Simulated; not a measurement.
# linear Rh chain, moments started antiparallel: one chain at several levels of theory, part 2 of 2

Aim: how far do the period, the moment and the conductance of the linear Rh chain, moments started antiparallel depend on the functional, the datasets and spin-orbit coupling, and at what cost?

DFT PBE, plane waves, PAW; relaxation of a chain's period (the session's first sound run).

So far, conductance of the lead as this run defines it (G₀): step 3 (the wire at its relaxed period, level PBE, cutoff 420 eV) 4.45; step 5 (RPBE, another cell) 4.35; step 7 (LDA, another cell, k-mesh 1×1×19) 4.78.

## (9) Bands of the perfect wire, level r2SCAN, cutoff 500 eV

This step: DFT r2SCAN, plane waves, PAW; channels and complex bands of a perfect chain.

The channels are counted again under r2SCAN, at the period that it gave. Its window is narrower, to save time.

File input.yaml:

```yaml
crystal:
  lattice:
    - [7.5, 0.0, 0.0]
    - [0.0, 7.5, 0.0]
    - [0.0, 0.0, 4.4248845528]
  atoms:
    - { symbol: Rh, position: [0.5, 0.5, 0.0] }
    - { symbol: Rh, position: [0.5, 0.5, 0.5] }
kpoints:
  mp_grid: { grid: [1, 1, 19] }
  band_path: { path: ["Γ", Z], npoints: 60 }
scf:
  occupations: { method: fermi_dirac, width: 0.05 }
hamiltonian:
  xc: r2scan
output:
  transmission:
    e_range: [-0.7, 0.7]
    de: 0.035
    kmesh: [1, 1]
    reduced_basis: true
    leads: [[0, 0]]
  dos: { projected: true, e_range: [-6, 4] }
```

Launch:

```
dft run input.yaml --threads 4 --pin off --max-ram 8192MiB --backend cpu --events-out ev --progress --plain --runs-dir out
```

Run time: 15 s. Hardware: 4 threads of Intel Xeon 6975P-C (Granite Rapids), shared host; peak memory 0.98 GiB.

Table of open channels of the lead, one spin by energy, zero at the Fermi level:

```tsv
energy (eV)	open channels of the lead, one spin
-0.700	6
-0.630	6
-0.560	6
-0.490	6
-0.420	6
-0.350	6
-0.315	6
-0.245	6
-0.175	6
-0.105	6
-0.035	4
0.000	4
0.035	4
0.105	4
0.175	4
0.245	4
0.315	4
0.350	4
0.420	4
0.490	4
0.560	4
0.630	4
0.700	4
```

At the computed energy nearest the Fermi level there are 4 channels a spin, and the thermal average gives 4.29 G₀.

## (10) Comparing the runs

Times are for 4 threads of Intel Xeon 6975P-C (Granite Rapids), shared host. Results by setting:

```tsv
no.	level	conductance of the lead as this run defines it (G₀)	time	memory (GiB)
1	PBE	4.452	21 s	0.59
2	RPBE	4.351	19 s	0.59
3	LDA	4.783	15 s	0.56
4	r2SCAN	4.285	15 s	0.98
```

## (11) Relaxation of atoms and period, cutoff 1197.3 eV

This step: DFT PBE, plane waves, norm-conserving; relaxation of a chain's period.

The same functional on other atomic datasets tests how far the result hangs on the treatment of the cores. Against the first PBE run of this kind, the cutoff is 1197.3 eV against 420.

File input.yaml:

```yaml
crystal:
  lattice:
    - [7.5, 0.0, 0.0]
    - [0.0, 7.5, 0.0]
    - [0.0, 0.0, 5.396]
  atoms:
    - { symbol: Rh, position: [0.5, 0.5, 0.0], spin: 1.0 }
    - { symbol: Rh, position: [0.5, 0.5, 0.5], spin: -1.0 }
magnetization:
  spin_polarized: true
kpoints:
  mp_grid: { grid: [1, 1, 15] }
scf:
  occupations: { method: fermi_dirac, width: 0.05 }
hamiltonian:
  xc: pbe
  pseudopotentials: { kind: nc, accuracy: standard }
relax:
  cell: { fix: [a, b, alpha, beta, gamma] }
  max_steps: 60
```

Run time: 62 s. Hardware: 4 threads; peak memory 1.6 GiB; 2.3 min of CPU time.

The cell's length comes to 4.493 Å, +0.2 % against the first run, with no moment. The two atoms stand evenly on a line, so the true period is half of it. That is -17 % against the start, more than a small adjustment.

## (12) Relaxing the period

This step: DFT PBE, plane waves, PAW; relaxation of a chain's period.

No moment formed, so a run without spin should agree; this checks it and saves time.

input.yaml, the sections that differ from step 11:

```yaml
crystal:
  lattice:
    - [7.5, 0.0, 0.0]
    - [0.0, 7.5, 0.0]
    - [0.0, 0.0, 5.396]
  atoms:
    - { symbol: Rh, position: [0.5, 0.5, 0.0] }
    - { symbol: Rh, position: [0.5, 0.5, 0.5] }
hamiltonian:
  xc: pbe
# kpoints, scf, relax: as in step 11
# magnetization: removed
```

Wall time 7.8 s (4 threads); peak memory 0.58 GiB; 15 s of CPU time.

The cell's length comes to 4.487 Å, +0.0 % against the first run, with spin left out. The two atoms stand evenly on a line, so the true period is half of it. That is -17 % against the start, more than a small adjustment.

## (13) Comparing the runs

Times are for 4 threads of Intel Xeon 6975P-C (Granite Rapids), shared host. Results by setting:

```tsv
no.	level	cell length along the wire (Å)	time	memory (GiB)
1	PBE	4.485	17 s	0.65
2	RPBE	4.524	14 s	0.65
3	LDA	4.381	12 s	0.59
4	r2SCAN	4.425	64 s	1.2
5	PBE, NC files	4.493	62 s	1.6
6	PBE, no spin	4.487	7.8 s	0.58
```

## (14) Two-component spinors

This step: DFT PBE, plane waves, fully relativistic PAW; channels of a perfect chain with spin-orbit coupling.

Spin-orbit coupling mixes the spins and splits bands that cross or touch without it, so it can open or close channels. Fully relativistic datasets take the place of the scalar ones. The window is narrow, since spinor matrices are twice as large.

File input.yaml:

```yaml
crystal:
  lattice:
    - [7.5, 0.0, 0.0]
    - [0.0, 7.5, 0.0]
    - [0.0, 0.0, 4.4854266334]
  atoms:
    - { symbol: Rh, position: [0.5, 0.5, 0.0] }
    - { symbol: Rh, position: [0.5, 0.5, 0.5] }
kpoints:
  mp_grid: { grid: [1, 1, 18] }
  band_path: { path: ["Γ", Z], npoints: 60 }
scf:
  occupations: { method: fermi_dirac, width: 0.05 }
hamiltonian:
  xc: pbe
  pseudopotentials: { kind: paw_fr }
output:
  transmission:
    e_range: [-0.42, 0.42]
    de: 0.035
    kmesh: [1, 1]
    reduced_basis: false
    leads: [[0, 0]]
magnetization:
  noncollinear: true
  spin_orbit: true
```

Wall time 5.4 min (4 threads); peak memory 4.6 GiB; 12 min of CPU time.

Numbers from this step:

| Quantity | Value |
| --- | --- |
| energy at zero smearing | -12802.9713 eV |
| conductance of the lead as this run defines it | 4.856 G₀ |
| channels at the energy nearest the Fermi level, both spins | 10 |

The open channels of the lead, both spins by energy, zero at the Fermi level:

```tsv
energy (eV)	open channels of the lead, both spins
-0.420	8
-0.385	12
-0.350	12
-0.315	12
-0.245	10
-0.210	10
-0.175	10
-0.140	10
-0.105	10
-0.070	10
-0.035	10
0.000	10
0.035	10
0.070	8
0.105	8
0.140	8
0.175	8
0.210	8
0.245	8
0.315	8
0.350	8
0.385	8
0.420	8
```

The slowest values at each energy, most degenerate partners merged, listed up to 1.5 1/Å. Im kz of the slowest decaying states against energy, zero at the Fermi level:

```tsv
energy (eV)	decay 1 (Å⁻¹)	decay 2 (Å⁻¹)	decay 3 (Å⁻¹)	decay 4 (Å⁻¹)
-0.420	0.00671	1.18	1.18	1.21
-0.385	1.17	1.18	1.20	1.35
-0.350	1.17	1.17	1.20	1.34
-0.280	0.0793	1.16	1.17	1.19
-0.245	0.159	1.16	1.16	1.19
-0.210	0.210	1.16	1.16	1.18
-0.175	0.249	1.15	1.16	1.18
-0.140	0.283	1.15	1.15	1.18
-0.070	0.339	1.14	1.14	1.17
-0.035	0.362	1.14	1.14	1.16
0.000	0.384	1.13	1.14	1.16
0.035	0.405	1.13	1.13	1.16
0.070	0.111	0.424	1.12	1.13
0.140	0.219	0.459	1.12	1.12
0.175	0.255	0.475	1.11	1.12
0.210	0.286	0.490	1.11	1.11
0.245	0.314	0.504	1.10	1.11
0.280	0.338	0.518	1.10	1.10
0.350	0.382	0.544	1.09	1.10
0.385	0.402	0.556	1.09	1.09
0.420	0.420	0.568	1.09	1.09
```

Electronic bands along the path, in eV, zero at the Fermi level:

```tsv
point	band 31	band 32	band 33	band 34	band 35	band 36	band 37	band 38
Γ	0.05	0.05	1.11	1.11	1.24	1.24	1.44	1.44
halfway	-0.17	-0.17	-0.13	-0.13	0.07	0.07	0.30	0.30
Z	-0.95	-0.95	-0.66	-0.66	-0.66	-0.66	0.69	0.69
```

At the computed energy nearest the Fermi level there are 10 spinor channels, and the thermal average gives 4.86 G₀.

## (15) A repeat with changed settings: basis.ecutrho_ratio = 9 and scf.lower_state_search = "off"

This step: DFT PBE, plane waves, PAW; channels and complex bands of a perfect chain; changed: basis.ecutrho_ratio = 9, scf.lower_state_search = "off".

The atoms of the run on the perfect lead (PBE) are kept and the input is varied, to see whether the result depends on it. The ELF is not written this time.

input.yaml, the sections that differ from step 14:

```yaml
scf:
  occupations: { method: fermi_dirac, width: 0.05 }
  lower_state_search: "off"
hamiltonian:
  xc: pbe
output:
  transmission:
    e_range: [-2, 2]
    de: 0.035
    kmesh: [1, 1]
    reduced_basis: true
    leads: [[0, 0]]
  dos: { projected: true, e_range: [-6, 4] }
  write_potential: true
  write_density: true
  volumetric_format: npy
basis:
  ecutrho_ratio: 9
# crystal, kpoints: as in step 14
# magnetization: removed
```

Wall time 14 s (4 threads); peak memory 0.67 GiB.

Numbers from this step:

* energy at zero smearing: -12799.3243 eV
* conductance of the lead as this run defines it: 4.452 G₀

Table of open channels of the lead, one spin by energy, zero at the Fermi level:

```tsv
energy (eV)	open channels of the lead, one spin
-2.000	3
-1.790	3
-1.615	3
-1.405	3
-1.195	5
-0.985	6
-0.810	6
-0.600	6
-0.390	6
-0.215	6
-0.005	4
0.205	4
0.415	4
0.590	4
0.800	4
1.010	4
1.185	3
1.395	1
1.605	1
1.815	1
```

It took 14 s against 21 s for the run it varies, and the conductance is 4.45 G₀ against 4.45 G₀.

The channels at the energy nearest the Fermi level, one spin and conductance of the lead as this run defines it stay within 0.2 % plus 0.001 of the run it varies.

## (16) Results

| Property | Result |
| --- | --- |
| cell length, PBE | 4.485 Å |
| cell length, RPBE | 4.524 Å |
| cell length, LDA | 4.381 Å |
| cell length, r2SCAN | 4.425 Å |
| cell length, PBE, NC files | 4.493 Å |
| cell length, PBE, no spin | 4.487 Å |
| conductance, PBE | 4.45 G₀ |
| conductance, RPBE | 4.35 G₀ |
| conductance, LDA | 4.78 G₀ |
| conductance, r2SCAN | 4.29 G₀ |
| conductance, with spin-orbit coupling | 4.86 G₀ |

Under PBE the cell's length is 4.49 Å, no moment survives, and it is a metal with 4 channels a spin next to the Fermi level, 4.45 G₀ at 300 K (4.29 to 4.78 over the functionals). The cell's length spans 3.3 % over the functionals, shortest under LDA and longest under RPBE. A perfect wire passes every open channel, so the conductance counts half a G₀ for each forward-moving state at the Fermi level, spin by spin; the value here is no such multiple, since a band edge lies within the thermal window. At the relaxed period it is a straight line with bonds of 2.24 Å, as the straight start enforces by symmetry. Transport is coherent and elastic here: the atoms are frozen, so scattering by vibrations plays no part. Conductances of a perfect chain off the multiples of half a G0 come from band edges within the thermal window; the square box also splits pairs of bands that an isolated chain keeps degenerate, which moves such edges.

[Logs are printed without paths, hosts, clocks, repeated set-up lines and the standing remarks that a program may print on its own settings, such as how far it seeks lower states.]

[Hosts, paths, dates, database ids (printed as entryN), source tags and the programs' standing remarks are cut or masked in the printed files.]
